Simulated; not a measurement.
# What CsPbCl3 (model cell, started as cubic perovskite with Pb in the octahedra) distorts into, part 2 of 2

Wanted: the energy along a soft mode of CsPbCl3 (model cell, started as cubic perovskite with Pb in the octahedra) and the structure at the end.

DFT PBEsol, scalar-relativistic, plane waves, PAW.

So far. Step 4 (The mode frozen in, largest atomic shift 0.08 Å): The run ends at a pressure of -0.02 GPa, with forces up to 5.6e-4 eV/Å. Step 5 (Energy along the mode, all amplitudes (two of the runs …): The lowest of the steps tried is at 0.08 Å, 0.023 meV/atom below the parent; the bottom of the well need not coincide with a step.

## 6. Relaxation from the frozen mode

Starting from the lowest point found, all atoms and the cell are let go, so that strain and other modes of the same symmetry can join in.

input.yaml reads:

```yaml
crystal:
  lattice:
    - [5.6255042697, 0.0, 0.0]
    - [0.0, 5.6255042697, 0.0]
    - [0.0, 0.0, 5.6255042697]
  atoms:
    - { symbol: Cs, position: [0.0, 0.0, 0.0] }
    - { symbol: Pb, position: [0.5, 0.5, 0.5] }
    - { symbol: Cl, position: [0.5100557283, 0.5100557283, 0.0] }
    - { symbol: Cl, position: [0.4899442717, 0.0, 0.4899442717] }
    - { symbol: Cl, position: [0.0, 0.4899442717, 0.5100557283] }
kpoints:
  mp_grid: { grid: [4, 4, 4] }
hamiltonian:
  xc: pbesol
scf:
  occupations: { method: fixed }
output:
  forces: true
  stress: true
  eigenvalues: true
relax:
  adjacent_minimum: "off"
  f_tol: 0.002
  max_steps: 120
  cell: { stress_tol: 0.03 }
```

Command:

```console
$ dft run input.yaml --threads 8 --pin off --max-ram 14336MiB --backend cpu --events-out ev --progress --plain --runs-dir out
```

Numbers of over 12 decimals in the logs are rounded to 6 here.

What it wrote:

```text
[...]
Crystal: 5 atoms, lattice volume = 178.026 Å³
Basis set: ecut = 420 eV, 3431 PW (Γ), exchange–correlation on 80×80×80 points (8 copies of the dense FFT grid, shifted against one another)
Bands: 27, of which v1, the nominal top of the filled ones, is band 22 counted from 1 (21 counted from 0)
Symmetry: 6 space group operations
[...]
k-points: 13 of 64 (time reversal used)
[...]
SCF iter   1: F=—  HF=-20530.609072 eV  |F-HF|=—  |Δ(HF+E_count)|=         —  Δρ=2.92e-3  dr2=2.40e-2  ethr=1.77e-3  ⟨swp⟩=5.1  Hψ=1480  notcnv=0  defer=31
[...]
SCF iter   6: F=-20530.601512 eV  HF=-20530.601512 eV  |F-HF|=9.65e-9  |Δ(HF+E_count)|=   9.63e-7  Δρ=1.77e-6  dr2=8.97e-9  ethr=2.27e-10  ⟨swp⟩=12.6  Hψ=2153  notcnv=0
SCF 1 converged in 6 iterations: F = -20530.601512 eV  dr2 = 8.97e-9
[...]
relax step   1: F+E_penalty+E_count = -20530.60151232 eV  Δ(F+E_penalty+E_count) = +0.000e0 eV  max|allowed force component| = 3.995e-4 eV/Å  Δτ_max = 0.0000 Å  P = -0.018 GPa  Ω = 178.026 Å³  (6 SCF iters, dr2 threshold 1.00e-7 eV, accepted)
[...]
iter 1 solved again at ethr=1.35e-7 eV; its pass at ethr=3.10e-3 eV (dr2=5.94e-5 eV) is discarded
SCF iter   1: F=—  HF=-20530.601520 eV  |F-HF|=—  |Δ(HF+E_count)|=         —  Δρ=1.71e-6  dr2=8.07e-9  ethr=1.35e-7  ⟨swp⟩=3.1  Hψ=2483  notcnv=0  defer=38
eigensolver tolerance schedule: the retry pair's looser diagonalisation over-reported the residual by 7353.46 of it (diagonalisation noise at 0.47 of the residual, at the tolerance the schedule requests for it); recorded, not acted on — ethr = c·dr2/N_el stays at c = 1.0e-1
[...]
SCF iter   2: F=—  HF=-20530.601512 eV  |F-HF|=—  |Δ(HF+E_count)|=   7.88e-6  Δρ=1.17e-6  dr2=4.37e-9  ethr=1.83e-11  ⟨swp⟩=3.5  Hψ=849  notcnv=0  defer=33
[...]
SCF iter   5: F=-20530.601512 eV  HF=-20530.601512 eV  |F-HF|=1.46e-11  |Δ(HF+E_count)|=  2.55e-11  Δρ=8.08e-8  dr2=8.17e-12  ethr=1.00e-12  ⟨swp⟩=14.2  Hψ=2416  notcnv=0
SCF 2 converged in 5 iterations: F = -20530.601512 eV  dr2 = 8.17e-12
relax step   2: F+E_penalty+E_count = -20530.60151233 eV  Δ(F+E_penalty+E_count) = -2.634e-9 eV  max|allowed force component| = 3.973e-4 eV/Å  Δτ_max = 0.0000 Å  P = -0.018 GPa  Ω = 178.026 Å³  stress off target by 2.30e-2 GPa  SCF on the basis re-selected at this cell (its energy is not comparable with the rows above)  (5 SCF iters)
basis re-selected at this cell: Δ(F+E_penalty+E_count) = -2.634e-9 eV, ΔP = -0.000 GPa vs the last step (what re-selecting the basis moved, of the pressure what is left beyond the Pulay correction that the steps carried, after the strain that the cell walked since its last selection, with what the two solves' SCF thresholds leave and, on support functions, any second-order correction that the steps lacked; it is no m [...]
SCF converged after 5 iterations
Free energy (F): -20530.601512 eV
[...]
Internal energy: -20530.601512 eV  (E = F + TS)
E sigma→0 (E₀):  -20530.601512 eV
Fermi energy:    3.841101 eV
[...]
--- Forces (eV/Å), atoms counted from 1 ---
  atom   1  Cs     0.00000000    -0.00000000     0.00000000
  atom   2  Pb    -0.00000000     0.00000000    -0.00000000
  atom   3  Cl     0.00039725     0.00039725     0.00000000
  atom   4  Cl    -0.00039725    -0.00000000    -0.00039725
  atom   5  Cl    -0.00000000    -0.00039725     0.00039725
  max |Σ_I F_I| component: 2.76e-17 eV/Å
--- Stress (GPa, compression-positive) ---
       -0.017565      -0.005464      -0.005464
       -0.005464      -0.017565       0.005464
       -0.005464       0.005464      -0.017565
  P = ⅓ Tr σ = -0.0176 GPa (-0.176 kbar)
--- Band table (eV; the first three rows and the last of 13) ---
  k-point 0: bands = [... 18 lower, 1.3086, 1.4065, 1.4065, 1.4175, 7.1245, 8.1372, 8.1372, 9.0177, ... 1 higher]
  k-point 1: bands = [... 18 lower, 1.2837, 1.3550, 1.3622, 1.5009, 7.6220, 8.4028, 8.5428, 8.6360, ... 1 higher]
  k-point 2: bands = [... 18 lower, 1.2484, 1.3044, 1.3074, 2.2042, 6.7861, 8.5004, 9.0467, 9.0506, ... 1 higher]
  k-point 12: bands = [... 18 lower, 1.7227, 1.7350, 1.7350, 3.8411, 5.7023, 5.7114, 5.7114, 8.9027, ... 1 higher]
--- Relaxed structure (1 steps of the walk, 1 accepted, 1 SCFs on fresh bases) ---
  F+E_penalty+E_count = -20530.60151233 eV   max|allowed force component| = 3.973e-4 eV/Å   (the final SCF, on the basis selected at the relaxed cell)
  cell:  # Å, volume = 178.0264 Å³
    - [5.6255042697, 0.0, 0.0]
    - [0.0, 5.6255042697, 0.0]
    - [0.0, 0.0, 5.6255042697]
  atoms:
    - { symbol: Cs, position: [0.0, 0.0, 0.0] }
    - { symbol: Pb, position: [0.5, 0.5, 0.5] }
    - { symbol: Cl, position: [0.5100557283, 0.5100557283, 0.0] }
    - { symbol: Cl, position: [0.489944, 0.0, 0.489944] }
    - { symbol: Cl, position: [0.0, 0.489944, 0.5100557283] }
```

Run time: 3 s. Hardware: 8 threads of AMD EPYC 7R43, shared host; peak memory 0.63 GiB; 18 s of CPU time.

Little changed from the start: no atom moved by 0.005 Å and no cell edge by 0.1 %.

Numbers from this step:

| Property | Result |
| --- | --- |
| pressure | -0.01756 GPa |

The distorted start has space group R32; the relaxation ends in R32.

## 7. Modes of the new phase

A relaxed structure may still be a saddle point, so its zone-centre modes are computed. The response to a homogeneous field gives the Born charges and the dielectric tensor, and its change with displacement the Raman tensors.

input.yaml: that of step 6 with these lines changed.

```diff
@@ -18,9 +18,7 @@
 output:
-  forces: true
-  stress: true
   eigenvalues: true
-relax:
-  adjacent_minimum: "off"
-  f_tol: 0.002
-  max_steps: 120
-  cell: { stress_tol: 0.03 }
+phonons:
+  method: dfpt
+  dielectric: true
+  rigid_motions: translations
+  raman: true
```

What it wrote:

```text
[...]
Crystal: 5 atoms, lattice volume = 178.026 Å³
Basis set: ecut = 420 eV, 3431 PW (Γ), exchange–correlation on 80×80×80 points (8 copies of the dense FFT grid, shifted against one another)
Bands: 27, of which v1, the nominal top of the filled ones, is band 22 counted from 1 (21 counted from 0)
Symmetry: 6 space group operations
k-points: 36 of 64 (irreducible under 1 space group operation, time reversal used)
[...]
SCF iter   1: F=—  HF=-20530.609173 eV  |F-HF|=—  |Δ(HF+E_count)|=         —  Δρ=2.92e-3  dr2=2.39e-2  ethr=1.77e-3  ⟨swp⟩=5.0  Hψ=4083  notcnv=0  defer=90
[...]
SCF iter   8: F=-20530.601512 eV  HF=-20530.601512 eV  |F-HF|=3.64e-11  |Δ(HF+E_count)|=  4.73e-10  Δρ=8.21e-8  dr2=1.67e-11  ethr=1.00e-12  ⟨swp⟩=15.4  Hψ=7279  notcnv=0
SCF 1 converged in 8 iterations: F = -20530.601512 eV  dr2 = 1.67e-11
[...]
Bands: 23, of which v1, the nominal top of the filled ones, is band 22 counted from 1 (21 counted from 0)
k-points: 110
[...]
Eigensolver: Dense (110 Hₖ)
SCF iter   1: F=—  HF=-20530.613483 eV  |F-HF|=—  |Δ(HF+E_count)|=         —  Δρ=3.85e-4  dr2=2.53e-4  ethr=1.00e-1
[...]
SCF iter   7: F=-20530.613418 eV  HF=-20530.613418 eV  |F-HF|=4.37e-11  |Δ(HF+E_count)|=   1.26e-9  Δρ=8.96e-8  dr2=1.45e-11  ethr=2.62e-12
SCF 1 converged in 7 iterations: F = -20530.613418 eV  dr2 = 1.45e-11
[...]
WARN: field response: the Raman tensors and χ⁽²⁾ stand inside a basis, whose 10×10×10 points do not settle the susceptibility there: take them as unconverged, whatever they are read to err by, and compare with a denser kpoints.mp_grid
[...]
SCF converged after 8 iterations
Free energy (F): -20530.601512 eV
[...]
Internal energy: -20530.601512 eV  (E = F + TS)
E sigma→0 (E₀):  -20530.601512 eV
Fermi energy:    3.841101 eV
[...]
--- Band table (eV; the first three rows and the last of 36) ---
  k-point 0: bands = [... 18 lower, 1.3086, 1.4065, 1.4065, 1.4175, 7.1245, 8.1372, 8.1372, 9.0177, ... 1 higher]
  k-point 1: bands = [... 18 lower, 1.2837, 1.3550, 1.3622, 1.5009, 7.6220, 8.4028, 8.5428, 8.6360, ... 1 higher]
  k-point 2: bands = [... 18 lower, 1.2484, 1.3044, 1.3074, 2.2042, 6.7861, 8.5004, 9.0467, 9.0506, ... 1 higher]
  k-point 35: bands = [... 18 lower, 1.7227, 1.7350, 1.7350, 3.8411, 5.7023, 5.7114, 5.7114, 8.9027, ... 1 higher]
[...]
k mesh reduced under 1 symmetry operation, with k and −k counted as one. Each operation leaves every solved perturbation unchanged. A smaller set is not considered because the run solves the response to a homogeneous field
  ASR residual: 1.399e-4 → 0.000e0 eV/Å²; symmetrization residual: 2.288e-5 eV/Å²
  ASR residual per site (eV/Å²): 1.27e-5 1.40e-4 5.98e-5 5.98e-5 5.98e-5
[...]
ε∞ (high-frequency dielectric tensor):
        4.025513    -0.002013    -0.002013
       -0.002013     4.025513     0.002013
       -0.002013     0.002013     4.025513
[...]
Born effective charges Z* (e; rows j = field, columns β = displacement):
    site 0:
         1.32150    0.00076    0.00076
         0.00076    1.32150   -0.00076
         0.00076   -0.00076    1.32150
    site 1:
         3.94492   -0.00143   -0.00143
        -0.00143    3.94492    0.00143
        -0.00143    0.00143    3.94492
    site 2:
        -0.72612   -0.00107    0.00348
        -0.00107   -0.72612   -0.00348
        -0.00174    0.00174   -3.81417
    site 3:
        -0.72612    0.00348   -0.00107
        -0.00174   -3.81417    0.00174
        -0.00107   -0.00348   -0.72612
    site 4:
        -3.81417   -0.00174   -0.00174
         0.00348   -0.72612    0.00107
         0.00348    0.00107   -0.72612
  Z* charge neutrality: 2.245e-4 e pre-enforcement
  solved inside a basis spanned on kpoints, on 10×10×10 k-points transformed towards the longest dipole, which do not settle them: ε∞ is read to err by 3.6e-2, Z* by 1.3e-1 e (field_mesh: kpoints solves on kpoints); Z* is corrected for what the basis lacks
  Raman tensors (in the event stream and the table raman_tensors.tsv): an entry may err by 1.4e-1 Å², one of the second-order susceptibility by 3.9e-2 pm/V (basis, points and sum rule); their sum over the sites missed zero by 1.737e-5 Å² ahead of its enforcement
  optical modes at Γ without the LO–TO term, one row a degenerate level:
      ω (cm⁻¹)  modes    IR ((D/Å)²/amu)  static Raman (Å⁴/amu)  depolarisation
        -26.24      1             0.8730                 0.0000               —
        -23.73      2             1.7570                 1.8269           0.750
         -5.25      2             0.0042                 1.1179           0.750
          9.97      1             0.0000                 4.4958           0.028
         45.46      1             0.1887                 0.0000               —
         46.61      2             0.4843                 3.8123           0.750
        128.34      1            11.1594                 0.0000               —
        129.36      2            22.1035                 0.5978           0.750
  optical modes at Γ + LO–TO along q̂ = [1.0000, 0.0000, 0.0000]:
      ω (cm⁻¹)  modes    IR ((D/Å)²/amu)  static Raman (Å⁴/amu)  depolarisation
        -25.51      1             0.8709                 0.2557           0.750
        -23.73      1             0.8785                 0.9135           0.750
         -5.54      1             0.0010                 0.4512           0.750
         -5.25      1             0.0021                 0.5590           0.750
          9.97      1             0.0000                 4.4958           0.028
         13.56      1             0.0769                 0.4960           0.750
         45.72      1             0.1926                 0.2833           0.750
         46.61      1             0.2421                 1.9062           0.750
         49.21      1             0.0503                 2.0338           0.750
        128.68      1            11.1230                 0.1009           0.750
        129.36      1            11.0518                 0.2989           0.750
        227.76      1            12.0809                 0.2302           0.750
  optical modes at Γ + LO–TO along q̂ = [0.0000, 1.0000, 0.0000]:
      ω (cm⁻¹)  modes    IR ((D/Å)²/amu)  static Raman (Å⁴/amu)  depolarisation
        -25.51      1             0.8709                 0.2557           0.750
        -23.73      1             0.8785                 0.9135           0.750
         -5.54      1             0.0010                 0.4512           0.750
         -5.25      1             0.0021                 0.5590           0.750
          9.97      1             0.0000                 4.4958           0.028
         13.56      1             0.0769                 0.4960           0.750
         45.72      1             0.1926                 0.2833           0.750
         46.61      1             0.2421                 1.9062           0.750
         49.21      1             0.0503                 2.0338           0.750
        128.68      1            11.1230                 0.1009           0.750
        129.36      1            11.0518                 0.2989           0.750
        227.76      1            12.0809                 0.2302           0.750
  optical modes at Γ + LO–TO along q̂ = [0.0000, 0.0000, 1.0000]:
      ω (cm⁻¹)  modes    IR ((D/Å)²/amu)  static Raman (Å⁴/amu)  depolarisation
        -25.51      1             0.8709                 0.2557           0.750
        -23.73      1             0.8785                 0.9135           0.750
         -5.54      1             0.0010                 0.4512           0.750
         -5.25      1             0.0021                 0.5590           0.750
          9.97      1             0.0000                 4.4958           0.028
         13.56      1             0.0769                 0.4960           0.750
         45.72      1             0.1926                 0.2833           0.750
         46.61      1             0.2421                 1.9062           0.750
         49.21      1             0.0503                 2.0338           0.750
        128.68      1            11.1230                 0.1009           0.750
        129.36      1            11.0518                 0.2989           0.750
        227.76      1            12.0809                 0.2302           0.750
```

The job ended after 8.9 min (8 threads; peak memory 4 GiB; 55 min of CPU time).

This step gave:

```
sum-rule residual before enforcement                    : 1.40e-4 eV/Å²
miss of the charge sum rule                             : 2.24e-4 e
estimated error of the dielectric tensor                : 0.03604
estimated error of the Born charges                     : 0.1304 e
point group                                             : 32
highest optical mode at the zone centre (no LO-TO term) : 129.4 cm⁻¹
lowest optical zone-centre mode                         : -26.24 cm⁻¹
mean high-frequency dielectric constant                 : 4.026
largest Born charge (third of the trace)                : 3.945 e
top of the zone-centre spectrum with the field          : 227.8 cm⁻¹
```

Without the LO-TO term. Patterns of degenerate modes are one choice out of their space. Modes at Γ, with each element's share of the kinetic energy (negative means imaginary):

| mode | frequency (cm⁻¹) | symmetry | Cs % | Pb % | Cl % |
| --- | --- | --- | --- | --- | --- |
| 1 | -26.2 | A2 | 52 | 3 | 46 |
| 2 | -23.7 | E | 54 | 3 | 43 |
| 3 | -23.7 | E | 54 | 3 | 43 |
| 4 | -5.2 | E | 0 | 0 | 100 |
| 5 | -5.2 | E | 0 | 0 | 100 |
| 6 | 0.0 | acoustic | 30 | 46 | 24 |
| 7 | 0.0 | acoustic | 30 | 46 | 24 |
| 8 | 0.0 | acoustic | 30 | 46 | 24 |
| 9 | 10.0 | A1 | 0 | 0 | 100 |
| 10 | 45.5 | A2 | 18 | 38 | 43 |
| 11 | 46.6 | E | 16 | 38 | 46 |
| 12 | 46.6 | E | 16 | 38 | 46 |
| 13 | 128.3 | A2 | 0 | 13 | 87 |
| 14 | 129.4 | E | 0 | 13 | 87 |
| 15 | 129.4 | E | 0 | 13 | 87 |

Displacements in mode 1 (-26.2 cm⁻¹), the largest set to 1:
```
Cs1  0.78 -0.78 -0.78
Pb2 -0.14  0.14  0.14
Cl3 -1.00  1.00  0.13
Cl4 -1.00  0.13  1.00
Cl5 -0.13  1.00  1.00
```

Displacements in mode 12 (46.6 cm⁻¹), the largest set to 1:
```
Cs1 -0.19  0.27 -0.46
Pb2  0.23 -0.33  0.56
Cl3 -0.40  0.59  0.45
Cl4 -0.41 -0.27 -1.00
Cl5  0.18  0.60 -1.00
```

High-frequency dielectric tensor, which the program warns is not settled by the k meshes in reach. Tensor:

|  | x | y | z |
| --- | --- | --- | --- |
| x | 4.026 | -0.002 | -0.002 |
| y | -0.002 | 4.026 | 0.002 |
| z | -0.002 | 0.002 | 4.026 |

Optical modes at the zone centre, without and with the macroscopic field of the longitudinal modes; each column is sorted by frequency, so a row need not hold one and the same mode. Modes with and without the field, by row:

| rank among optical modes | no field (cm⁻¹) | q along (1, 0, 0) (cm⁻¹) |
| --- | --- | --- |
| 1 | -26.2 | -25.5 |
| 2 | -23.7 | -23.7 |
| 3 | -23.7 | -5.5 |
| 4 | -5.2 | -5.2 |
| 5 | -5.2 | 10 |
| 6 | 10 | 13.6 |
| 7 | 45.5 | 45.7 |
| 8 | 46.6 | 46.6 |
| 9 | 46.6 | 49.2 |
| 10 | 128.3 | 128.7 |
| 11 | 129.4 | 129.4 |
| 12 | 129.4 | 227.8 |

Born charge (rows field, columns displacement) (e), principal values of the symmetric part by kind of site:

| atom | atoms with these values | low | middle | high | mean |
| --- | --- | --- | --- | --- | --- |
| Cs1 | 1 | 1.32 | 1.32 | 1.32 | 1.32 |
| Pb2 | 1 | 3.94 | 3.94 | 3.95 | 3.94 |
| Cl3 | 3 | -3.81 | -0.73 | -0.72 | -1.76 |

In full for Cs1:

```
1.32 0.00 0.00
0.00 1.32 0.00
0.00 0.00 1.32
```

Transverse modes; imaginary modes are left out. Infrared lines, with heights relative to the strongest:

| position (cm⁻¹) | relative intensity |
| --- | --- |
| 10 | 0.0 |
| 46 | 0.9 |
| 47 | 2.2 |
| 128 | 50 |
| 129 | 100 |

Activity x (w_L - w)^4 (n + 1)/w, 532 nm, 300 K; imaginary modes are left out; the log calls the Raman tensors unconverged in the k mesh, so the heights are rough; the tensors are static ones, while 532 nm light lies above the computed direct gap, where resonance would change the heights; modes without the macroscopic field alone. Lines of the Raman spectrum (strongest = 100):

| position (cm⁻¹) | relative intensity |
| --- | --- |
| 10 | 100 |
| 46 | 0.0 |
| 47 | 4.2 |
| 128 | 0.0 |
| 129 | 0.1 |

Before it was imposed, the acoustic sum rule was missed by 1.4e-4 eV/Å² and the charge sum rule by 2.2e-4 e. Small misses are needed for a sound result but don't prove that mesh and cutoff are converged. The lowest optical mode is imaginary, 26.2i cm⁻¹, so the energy falls along it.

The log warns of the k mesh: “the force constants stand on the 4×4×4 k-mesh, whose period is 9.42 times the interband length at k = (-0.5000, -0.5000, -0.5000), direct gap 1.861 eV, under 14: take them and everything formed from them as unconverged”.

## 8. Summary of results

| Item | Value |
| --- | --- |
| unstable mode of the parent | q = (0, 0, 0), 11i cm⁻¹ |
| depth at the lowest point sampled | 0.023 meV/atom |
| largest atomic shift at that point | 0.08 Å |
| space group reached (within 0.01 Å) | R32 |
| energy gained over the parent (first relaxation, on the mesh of the frozen mode) | 0.0231 meV/atom |
| volume per atom, phase reached | 35.6 Å³ |
| gap on the k-mesh, phase reached | 1.86 eV |
| lowest optical zone-centre mode, phase reached | -26.2 cm⁻¹ |
| highest optical mode at the zone centre (no LO-TO term), phase reached | 129 cm⁻¹ |

Along this mode the structure falls into R32, 0.0231 meV/atom below the parent. At the parent's cell the well is 0.023 meV/atom deep on the steps tried, with its lowest point at a shift of 0.08 Å. Relaxing atoms and cell changes the gain by +0.00 meV/atom against the lowest step (energies at zero smearing). The new phase still has an imaginary mode at the zone centre of its cell, so it is a saddle point on the way to a lower structure. How so shallow a well moves with the k mesh was not tested. Of the 5 patterns followed to their end from this parent, this one ends 1.53 meV/atom above the lowest, P4mm. Each path keeps the symmetry of its pattern, so a lower phase may lie along a pattern not tried. With the field response the log warns that the k mesh is coarse for the force constants too, so the frequencies may not be converged. The q mesh is too sparse to interpolate, so only the solved wavevectors are given. In at least one run the field response is not settled by the k meshes in reach, so its dielectric tensor, Born charges and longitudinal modes are rough. The program warns that the Raman tensors are not converged in the k mesh, so the intensities are rough. Spin-orbit coupling is left out, which can matter for the heavy elements here. The starting cell was built on a prototype and not taken from a measurement, so the phase need not exist.

[Logs are printed without paths, hosts, clocks, repeated set-up lines and the standing remarks that a program may print on its own settings, such as how far it seeks lower states.]

[Hosts, paths, dates, database ids (printed as entryN), source tags and the programs' standing remarks are cut or masked in the printed files.]
